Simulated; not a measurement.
# Simulated STM of Rh(110)-(1x2)-H, top site, part 3 of 4

What would an STM show on Rh(110)-(1x2)-H, top site at several biases?

Plane-wave DFT, PBEsol, built-in PAW (the session's first sound run).

So far, work function, upper face (eV): step 2 (relaxing the slab) 5.30.

### Step 3. Images and spectra (continued)

Level of this step: plane-wave DFT, PBEsol, built-in PAW; Tersoff-Hamann images.

Band density in the ca plane at fractional y = 0.000, with atoms of Rh and H within 0.2 Å of it.

Ten steps, logarithmic in the rise over the least value, from '0' (0.00 Å⁻³) to '9' (0.25 Å⁻³), each cell a mean:
```
13578997414687542369874332100000000000000000
12457775202475321257764321000000000000000000
01234431001233110023443210000000000000000000
01112100110011001101121100000000000000000000
00011001111000001110000000000000000000000000
00011101111000011110111000000000000000000000
00122110000111110011232100000000000000000000
01245443101344310244553100000000000000000000
01367686202566411588874200000000000000000000
01357886213677521479853100000000000000000000
01368886203576421589874200000000000000000000
01356564102465310466664200000000000000000000
01233221000233210122342100000000000000000000
00111100010001111001111000000000000000000000
00011001111000001110000000000000000000000000
00111100111000001100111000000000000000000000
01223210000122111012332110000000000000000000
12345653101354210145554211000000000000000000
12468886313576432368875322100000000000000000
13579998415888743248863343100000000000000000
```
Columns run along c (16.0 Å, from fractional 0.27 to 0.94 of the cell), rows up along a (7.6 Å). Atoms in or near the plane, at fractional coordinates: Rh at (0.35, 0.00), Rh at (0.35, 0.50), Rh at (0.46, 0.00), Rh at (0.46, 0.50), Rh at (0.57, 0.00), Rh at (0.57, 0.50), H at (0.64, 0.00).

Band density in the ca plane at fractional y = 0.000, with atoms of Rh and H within 0.2 Å of it.

Ten steps, logarithmic in the rise over the least value, from '0' (0.00 Å⁻³) to '9' (0.82 Å⁻³), each cell a mean:
```
12579997314787542379985332100000000000000000
12467775202566421267775321000000000000000000
01344432101233211124443210000000000000000000
01122211111111111111222100000000000000000000
00111111121100111111111000000000000000000000
00111111111101111111111000000000000000000000
01233321011122211122332100000000000000000000
01356554101354310356653200000000000000000000
02468886313676521588874210000000000000000000
02468996313687522589964210000000000000000000
02468997313677521589974210000000000000000000
01357775202566411477764210000000000000000000
01234432001233210134443100000000000000000000
00122211111111111111221100000000000000000000
00111111121100111111111000000000000000000000
00111111111101111111111100000000000000000000
01233321011122111012333210000000000000000000
12356654102454321246664311000000000000000000
12478897313676532379885322100000000000000000
12579997415788642259963343100000000000000000
```
Columns run along c (16.0 Å, from fractional 0.27 to 0.94 of the cell), rows up along a (7.6 Å). Atoms in or near the plane, at fractional coordinates: Rh at (0.35, 0.00), Rh at (0.35, 0.50), Rh at (0.46, 0.00), Rh at (0.46, 0.50), Rh at (0.57, 0.00), Rh at (0.57, 0.50), H at (0.64, 0.00).

Band density in the ca plane at fractional y = 0.000, with atoms of Rh and H within 0.2 Å of it.

Ten steps, logarithmic in the rise over the least value, from '0' (0.0 Å⁻³) to '9' (1.4 Å⁻³), each cell a mean:
```
12478997314787642379974332100000000000000000
12357775213676421257775321000000000000000000
01234442112343211124443210000000000000000000
01122211111111111111222100000000000000000000
00111111222100122111111000000000000000000000
00111111122111122111111000000000000000000000
01223321111222211122332100000000000000000000
01346664102455310356653200000000000000000000
12468986313677522588874210000000000000000000
12468997423687522589974210000000000000000000
12468997313687522589974210000000000000000000
02357775213566421477764210000000000000000000
01234442101333210234443100000000000000000000
00122211111111111112221100000000000000000000
00111111222100122111111000000000000000000000
00111111121111122111111100000000000000000000
01233321111232211112332110000000000000000000
01356664112465321145654211000000000000000000
12468886314687532378875322100000000000000000
12478997315798642258963343100000000000000000
```
Columns run along c (16.0 Å, from fractional 0.27 to 0.94 of the cell), rows up along a (7.6 Å). Atoms in or near the plane, at fractional coordinates: Rh at (0.35, 0.00), Rh at (0.35, 0.50), Rh at (0.46, 0.00), Rh at (0.46, 0.50), Rh at (0.57, 0.00), Rh at (0.57, 0.50), H at (0.64, 0.00).

By hand: a state at energy E under a flat barrier decays with κ = 0.512 √(barrier in eV) Å⁻¹. For the window at +0.1 V the mean barrier is 5.31 − (+0.05) = 5.26 eV, so κ = 1.17 Å⁻¹ for states at the zone centre; the fit gives 1.28 Å⁻¹. It is larger, as for states with momentum along the surface, which decay faster.

Over the biases and setpoints the corrugation runs from 0.13 to 0.73 Å.

### Step 4. Another functional: hamiltonian.xc = "lda"

This step: plane-wave DFT, LDA, built-in PAW; Tersoff-Hamann images, but for the change named below.

The geometry is kept and the functional is LDA; other changes against the main runs: but for the change named below files.

Input file input.yaml:

```yaml
crystal:
  lattice:
    - [7.6, 0.0, 0.0]
    - [0.0, 2.6870057685, 0.0]
    - [0.0, 0.0, 24.1382722887]
  atoms:
    - { symbol: Rh, position: [0.0, 0.0, 0.3521378787] }
    - { symbol: Rh, position: [0.5, 0.0, 0.3521378787] }
    - { symbol: Rh, position: [0.25, 0.5, 0.4077964971] }
    - { symbol: Rh, position: [0.75, 0.5, 0.4077964971] }
    - { symbol: Rh, position: [0.0, 0.0, 0.4588757428] }
    - { symbol: Rh, position: [0.5, 0.0, 0.4606689469] }
    - { symbol: Rh, position: [0.2436572436, 0.5, 0.5202398217] }
    - { symbol: Rh, position: [0.7563427564, 0.5, 0.5202398217] }
    - { symbol: Rh, position: [0.0, 0.0, 0.5718765194] }
    - { symbol: Rh, position: [0.5, 0.0, 0.5662152326] }
    - { symbol: H, position: [0.0, 0.0, 0.636997578] }
kpoints:
  mp_grid: { grid: [8, 22, 1] }
hamiltonian:
  xc: lda
scf:
  occupations: { method: fermi_dirac, width: 0.05 }
  convergence: { dr2_threshold: 1.0e-09 }
  n_extra_bands: 23
efield:
  axis: 3
  dipole_correction: true
  ramp_position: 0.97
  ramp_width: 0.06
output:
  band_densities: [{ e_range: [-0.5, 0] }, { e_range: [0, 0.5] }]
  write_potential: true
  write_density: true
  volumetric_format: npy
basis:
  ecutwfc: "600 eV"
```

Started as:

```console
$ dft run input.yaml --threads 4 --pin off --max-ram 6144MiB --backend cpu --events-out ev --progress --plain --runs-dir out
```

Numbers of over 12 decimals in the logs are rounded to 6 here.

Output:

```text
[...]
Crystal: 11 atoms, lattice volume = 492.934 Å³
Basis set: ecut = 600 eV, 16473 PW (Γ)
Bands: 109, of which v1, the nominal top of the filled ones, is band 86 counted from 1 (85 counted from 0)
Symmetry: 4 space group operations
[...]
k-points: 60 of 176
[...]
SCF iter   1: F=—  HF=-62794.164826 eV  |F-HF|=—  |Δ(HF+E_count)|=         —  Δρ=1.33e-2  dr2=3.27e0  ethr=1.77e-3  p=-0.041 e·Å  D=-1.52e-2 V/Å  ΔV_dip=0.37 eV  dr2_dipole=7.36e-1  V_vac-E_F(+/−)=5.12/4.75 eV  ⟨swp⟩=8.6  Hψ=30763  notcnv=0  defer=265
[...]
SCF iter  14: F=-62794.060055 eV  HF=-62794.060055 eV  |F-HF|=2.05e-9  |Δ(HF+E_count)|=   1.32e-8  Δρ=1.97e-7  dr2=3.16e-10  ethr=1.00e-12  p=-0.059 e·Å  D=-2.16e-2 V/Å  ΔV_dip=0.52 eV  dr2_dipole=1.31e-11  V_vac-E_F(+/−)=5.51/4.99 eV  ⟨swp⟩=17.2  Hψ=23844  notcnv=0
SCF 1 converged in 14 iterations: F = -62794.060055 eV  dr2 = 3.16e-10
[...]
SCF converged after 14 iterations
Free energy (F): -62794.060055 eV
[...]
Internal energy: -62793.887902 eV  (E = F + TS)
E sigma→0 (E₀):  -62793.973978 eV
Entropy (-TS):   -0.172152 eV (-15.650 meV/atom)
Fermi energy:    2.377855 eV
Dipole field:    D = -0.021617 V/Å  (p = -0.058886 e·Å, saw-weighted, corrected)
Work function:   Φ+ = 5.5112 eV   Φ− = 4.9894 eV
[...]
--- Band table (eV; the first three rows and the last of 60) ---
  k-point 0: bands = [... 82 lower, 1.9263, 2.1222, 2.2367, 2.3677, 2.4333, 2.6496, 2.7118, 2.7540, ... 19 higher]
  k-point 1: bands = [... 82 lower, 1.9277, 2.0651, 2.2811, 2.3119, 2.3605, 2.5433, 2.6074, 2.6416, ... 19 higher]
  k-point 2: bands = [... 82 lower, 1.9013, 1.9327, 2.0337, 2.1591, 2.2340, 2.3804, 2.5081, 2.6035, ... 19 higher]
  k-point 59: bands = [... 82 lower, 2.3911, 2.5773, 2.8458, 3.0982, 3.1247, 3.1651, 3.1786, 3.2253, ... 19 higher]
--- Band densities, each state counted as filled ---
  window                                       electrons  max residual (eV)  cut levels
  e_range: [-0.5, 0]                            9.193182             4.4e-6           0
  e_range: [0, 0.5]                             8.102273             2.7e-4           0
```

It took 3.7 min on 4 threads of Arm Neoverse V2, shared host; peak memory 5.7 GiB.

Numbers from this step:

| Item | Value |
| --- | --- |
| energy at zero smearing | -62793.9740 eV |
| work function, upper face | 5.511 eV |
| work function, lower face | 4.989 eV |
| dipole along the normal | -0.05889 e·Å |
| decay constant at -0.5 V | 1.362 Å⁻¹ |
| decay constant at +0.5 V | 1.231 Å⁻¹ |
| step between the vacuum levels | 0.5218 eV |

Tip height over the top atom over a1 and a2. Constant current at the density 1.839e-06 e/Å^3, sample bias -0.5 V.

Ten even steps from '_' (2.73 Å) to '@' (3.29 Å):
```
@@@@%%##++--..______......____..::==**%%@@@@
@@@@%%##++--..______......____..::==**%%@@@@
@@@@%%##++--..______......____..::==**%%@@@@
@@@@%%##++--..______......____..::==**%%@@@@
@@@@%%**++::..______....________::==**##%%@@
@@@@%%**==::..______....________::==**##%%@@
@@%%##**==::________....________::--++##%%@@
%%%%##**==::________....________..--++##%%%%
%%%%##**==::________....________..--++##%%%%
%%%%##++==::________....________..--++##%%%%
%%%%##++==::________....________..--++**##%%
%%%%##++==::________....________..--++**##%%
%%%%##++==::________....________..--++**##%%
%%%%##++==::________....________..--++##%%%%
%%%%##**==::________....________..--++##%%%%
%%%%##**==::________....________..--++##%%%%
@@%%##**==::________....________::--++##%%@@
@@@@%%**==::..______....________::==**##%%@@
@@@@%%**++::..______....________::==**##%%@@
@@@@%%##++--..______......____..::==**%%@@@@
@@@@%%##++--..______......____..::==**%%@@@@
@@@@%%##++--..______......____..::==**%%@@@@
@@@@%%##++--..______......____..::==**%%@@@@
@@@@%%##++--..______......____..::==**%%@@@@
```
Columns: a1 from 0 to 0.984; rows upwards: a2 from 0 to 0.958.

Tip height over the top atom over a1 and a2. Constant current at the density 3.740e-06 e/Å^3, sample bias +0.5 V.

Ten even steps from '_' (2.82 Å) to '@' (3.23 Å):
```
@@@@%%##++--..________________..::==**%%@@@@
@@@@%%##++--..________________..::==**%%@@@@
@@@@%%##++--..________________..::==**%%@@@@
@@@@%%**++--..________________..::==**##@@@@
@@@@%%**==::..________________..::==**##@@@@
@@@@%%**==::..__________________::==**##%%@@
@@%%%%**==::..__________________::==++##%%@@
@@%%##**==::..__________________::--++##%%@@
@@%%##**==::..__________________::--++##%%%%
%%%%##**==::..__________________::--++##%%%%
%%%%##**==::..__________________::--++##%%%%
%%%%##**==::..__________________::--++##%%%%
%%%%##**==::..__________________::--++##%%%%
%%%%##**==::..__________________::--++##%%%%
@@%%##**==::..__________________::--++##%%%%
@@%%##**==::..__________________::--++##%%@@
@@%%%%**==::..__________________::==++##%%@@
@@@@%%**==::..__________________::==**##%%@@
@@@@%%**==::..________________..::==**##@@@@
@@@@%%**++--..________________..::==**##@@@@
@@@@%%##++--..________________..::==**%%@@@@
@@@@%%##++--..________________..::==**%%@@@@
@@@@%%##++--..________________..::==**%%@@@@
@@@@%%##++--..________________..::==**%%@@@@
```
Columns: a1 from 0 to 0.984; rows upwards: a2 from 0 to 0.958.

The work function comes to 5.51 eV, +0.20 eV from the first level.

### Step 5. Another functional: hamiltonian.xc = "pbe"

This step: plane-wave DFT, PBE, built-in PAW; Tersoff-Hamann images, but for the change named below.

The geometry is kept and the functional is PBE; other changes against the main runs: but for the change named below files.

input.yaml, as its differences from that of step 4:

```diff
@@ -20,3 +20,3 @@
 hamiltonian:
-  xc: lda
+  xc: pbe
 scf:
```

Output:

```text
[...]
Crystal: 11 atoms, lattice volume = 492.934 Å³
Basis set: ecut = 600 eV, 16473 PW (Γ)
Bands: 109, of which v1, the nominal top of the filled ones, is band 86 counted from 1 (85 counted from 0)
Symmetry: 4 space group operations
[...]
k-points: 60 of 176
[...]
SCF iter   1: F=—  HF=-64038.538093 eV  |F-HF|=—  |Δ(HF+E_count)|=         —  Δρ=1.12e-2  dr2=3.01e0  ethr=1.77e-3  p=-0.041 e·Å  D=-1.52e-2 V/Å  ΔV_dip=0.37 eV  dr2_dipole=8.00e-1  V_vac-E_F(+/−)=4.90/4.53 eV  ⟨swp⟩=8.4  Hψ=29491  notcnv=0  defer=232
[...]
SCF iter  14: F=-64038.494370 eV  HF=-64038.494370 eV  |F-HF|=9.39e-10  |Δ(HF+E_count)|=   7.24e-9  Δρ=1.65e-7  dr2=3.50e-10  ethr=1.00e-12  p=-0.074 e·Å  D=-2.70e-2 V/Å  ΔV_dip=0.65 eV  dr2_dipole=2.33e-11  V_vac-E_F(+/−)=5.26/4.61 eV  ⟨swp⟩=18.0  Hψ=24265  notcnv=0
the search or the solves at the SCF's close seem to have found levels that the self-consistency loop had missed (the run counts 1). By its estimate they hold under 1e-12 electrons; where the run keeps them, the occupations were computed again with them
SCF 1 converged in 14 iterations: F = -64038.494370 eV  dr2 = 3.50e-10
[...]
SCF converged after 14 iterations
Free energy (F): -64038.494370 eV
[...]
Internal energy: -64038.323003 eV  (E = F + TS)
E sigma→0 (E₀):  -64038.408686 eV
Entropy (-TS):   -0.171367 eV (-15.579 meV/atom)
Fermi energy:    2.694631 eV
Dipole field:    D = -0.026978 V/Å  (p = -0.073490 e·Å, saw-weighted, corrected)
Work function:   Φ+ = 5.2584 eV   Φ− = 4.6072 eV
[...]
--- Band table (eV; the first three rows and the last of 60) ---
  k-point 0: bands = [... 82 lower, 2.2343, 2.4491, 2.5745, 2.6696, 2.7540, 2.9571, 3.0539, 3.0549, ... 19 higher]
  k-point 1: bands = [... 82 lower, 2.2367, 2.3910, 2.5895, 2.6394, 2.6950, 2.8610, 2.9292, 2.9538, ... 19 higher]
  k-point 2: bands = [... 82 lower, 2.2273, 2.2424, 2.3657, 2.4713, 2.5561, 2.6952, 2.8190, 2.9446, ... 19 higher]
  k-point 59: bands = [... 82 lower, 2.7045, 2.8909, 3.1548, 3.4153, 3.4355, 3.4739, 3.4936, 3.5533, ... 19 higher]
--- Band densities, each state counted as filled ---
  window                                       electrons  max residual (eV)  cut levels
  e_range: [-0.5, 0]                            9.261364             5.1e-6           0
  e_range: [0, 0.5]                             8.000000             6.8e-5           0
```

Elapsed: 3.8 min, on 4 threads; peak memory 5.7 GiB; 15 min of CPU time.

This step gave:

* energy at zero smearing: -64038.4087 eV
* work function, upper face: 5.258 eV
* work function, lower face: 4.607 eV
* dipole along the normal: -0.07349 e·Å
* decay constant at -0.5 V: 1.330 Å⁻¹
* decay constant at +0.5 V: 1.197 Å⁻¹
* step between the vacuum levels: 0.6512 eV

Tip height over the top atom over a1 and a2. Constant current at the density 2.077e-06 e/Å^3, sample bias -0.5 V.

Ten even steps from '0' (2.74 Å) to '9' (3.29 Å):
```
9987531001111001246899
9987531001111001246899
9987531001111001246899
9987521001111000246899
9986421001111000246789
9886421001111000246789
9876420001111000135789
8876420000111000135788
8875420000111000135788
8875310000111000135678
8875310000111000135678
8875310000111000135678
8875310000111000135678
8875310000111000135678
8875420000111000135788
8876420000111000135788
9876420001111000135789
9886421001111000246789
9986421001111000246789
9987521001111000246899
9987531001111001246899
9987531001111001246899
9987531001111001246899
9987531001111001246899
```
Columns: a1 from 0 to 0.984; rows upwards: a2 from 0 to 0.958.

Tip height over the top atom over a1 and a2. Constant current at the density 4.186e-06 e/Å^3, sample bias +0.5 V.

Ten even steps from '0' (2.82 Å) to '9' (3.23 Å):
```
9987531000000001246899
9987531000000001246899
9987531000000001246899
9986531000000001246799
9986421000000000246799
9986421000000000246789
9886421000000000245789
9876421000000000235789
9876421000000000235789
8876421000000000235788
8876421000000000135788
8876421000000000135788
8876421000000000135788
8876421000000000235788
9876421000000000235789
9876421000000000235789
9886421000000000245789
9986421000000000246789
9986421000000000246799
9986531000000001246799
9987531000000001246899
9987531000000001246899
9987531000000001246899
9987531000000001246899
```
Columns: a1 from 0 to 0.984; rows upwards: a2 from 0 to 0.958.

The work function comes to 5.26 eV, -0.05 eV from the first level.

(Part 3 of 4 ends here.)

[Logs are printed without paths, hosts, clocks, repeated set-up lines and the standing remarks that a program may print on its own settings, such as how far it seeks lower states.]

[Hosts, paths, dates, database ids (printed as entryN), source tags and the programs' standing remarks are cut or masked in the printed files.]
